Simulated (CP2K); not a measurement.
Two runs for the N K edge of isoxazole. Run A: CP2K XAS_TDP, all-electron GAPW, PBEh(45%), aug-cc-pVDZ, TDA, no relativity. Run B differs in one setting.

First lines with a strength over 0.0015. A:

```
                  atom  energy (eV)  states  strength, one atom
N4 (bonded to C and O)       396.20       1              0.0503
                             398.36       1              0.0682
                             400.90       1              0.0020
                             402.46       1              0.0032
                             403.58       2              0.0033
```

B:

```
                  atom  energy (eV)  states  strength, one atom
N4 (bonded to C and O)       389.62       1              0.0405
                             392.11       1              0.0448
                             392.55       1              0.0054
                             392.65       1              0.0037
                             393.00       1              0.0020
```

Which was it: the functional, scalar relativity switched on, GW2X switched on, the basis?

The functional (functional from PBEh(45%) to PBE0; the lines alone don't name the new value). A functional moves all lines by electronvolts and changes their spacings and strengths. Against PBEh(45%) in aug-cc-pVDZ, the leading line moves by -6.58 eV, to 389.62 eV; the strength of N4's goes from 0.0503 to 0.0405. The next line of N4 over the strength cut lies 2.49 eV higher, against 2.16.

Wall times of the underlying runs (CP2K, core-level spectrum, C3H3NO, 8 atoms, basis aug-cc-pVDZ), all on 2 threads of Arm Neoverse V1, shared host:

| level | wall time |
| --- | --- |
| PBEh(45%), all-electron | 15 s |
| PBE0, all-electron | 54 s |

[Banner, clock and machine lines of the logs are left out without a mark of their own.]

[Logs are printed without paths, hosts, clocks, repeated set-up lines and the standing remarks that a program may print on its own settings, such as how far it seeks lower states.]

[Hosts, paths, dates, database ids (printed as entryN), source tags and the programs' standing remarks are cut or masked in the printed files.]
